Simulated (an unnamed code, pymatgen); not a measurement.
## Powder pattern of Co2Ge2Bi

Space group I4/mmm (no. 139), a = 4.1096 Å, c = 9.4810 Å.

```
site  atom    x    y       z
  2a    Bi    0    0       0
  4e    Ge  1/2  1/2  0.1327
  4d    Co    0  1/2     1/4
```

The structure is made up (other elements in a known structure type) and was relaxed with DFT (PBEsol) in that symmetry; it need not be stable.

Give the powder pattern for Cu Kα (mean) X-rays, λ = 1.54184 Å, 2θ from 10° to 80° (lines of intensity 2 or more; no thermal factor).

```csv
2θ (°),d (Å),I,hkl
18.719,4.7405,4.3,002
23.595,3.7706,28.3,101
30.769,2.9059,37.4,110
35.844,2.5052,100.0,103
36.260,2.4775,90.4,112
37.961,2.3702,6.7,004
44.071,2.0548,60.4,200
48.273,1.8853,2.2,202
50.589,1.8043,8.3,211
53.199,1.7218,24.7,105
58.056,1.5887,50.2,213
59.542,1.5526,7.2,204
64.090,1.4530,19.4,220
67.468,1.3882,20.2,116
71.487,1.3197,20.8,215
72.771,1.2996,7.2,310
75.666,1.2569,11.7,303
75.918,1.2533,20.7,312
75.970,1.2526,2.1,206
76.975,1.2387,3.4,224
```

The strongest lines are 103 at 35.84°, 112 at 36.26° and 200 at 44.07°. Calculated with pymatgen: kinematic powder X-ray diffraction, neutral independent atoms without anomalous dispersion, Lorentz-polarisation factor of an unpolarised beam without monochromator.

Intensity goes as |F|² × multiplicity × Lorentz-polarisation factor, with F = Σ f exp(−B s²) × Σ exp 2πi(hx + ky + lz) over the elements, s = sin θ/λ (f in electrons):

| hkl | s (Å⁻¹) | Bi: f·T × phase sum | Ge: f·T × phase sum | Co: f·T × phase sum | abs F | m | LP | I |
| --- | --- | --- | --- | --- | --- | --- | --- | --- |
| 103 | 0.200 | 70.27 × (2.00) | 25.60 × (3.21) | 21.12 × (0.00) | 222.7 | 8 | 18.4 | 100.0 |
| 204 | 0.322 | 60.75 × (2.00) | 21.39 × (-3.92) | 16.97 × (4.00) | 105.4 | 8 | 5.9 | 7.2 |
| 220 | 0.344 | 59.20 × (2.00) | 20.71 × (4.00) | 16.30 × (4.00) | 266.5 | 4 | 5.0 | 19.4 |

For 103, |F| is 68 % of what all atoms in phase would give; for 204 it is 38 %.

Run times and hardware (Co2Ge2Bi), all on 4 threads of Arm Neoverse V2, shared host:

| program | run | level | atoms | k-mesh | cutoff | wall time |
| --- | --- | --- | --- | --- | --- | --- |
| pymatgen | X-ray powder pattern | – | – | – | – | 1.3 s |
| unnamed code | cell relaxation | PBEsol, spin-polarised | 5 | 10×10×10 | 420 eV | 2 min |

[Logs are printed without paths, hosts, clocks, repeated set-up lines and the standing remarks that a program may print on its own settings, such as how far it seeks lower states.]

[A formula made up here can match a known compound.]
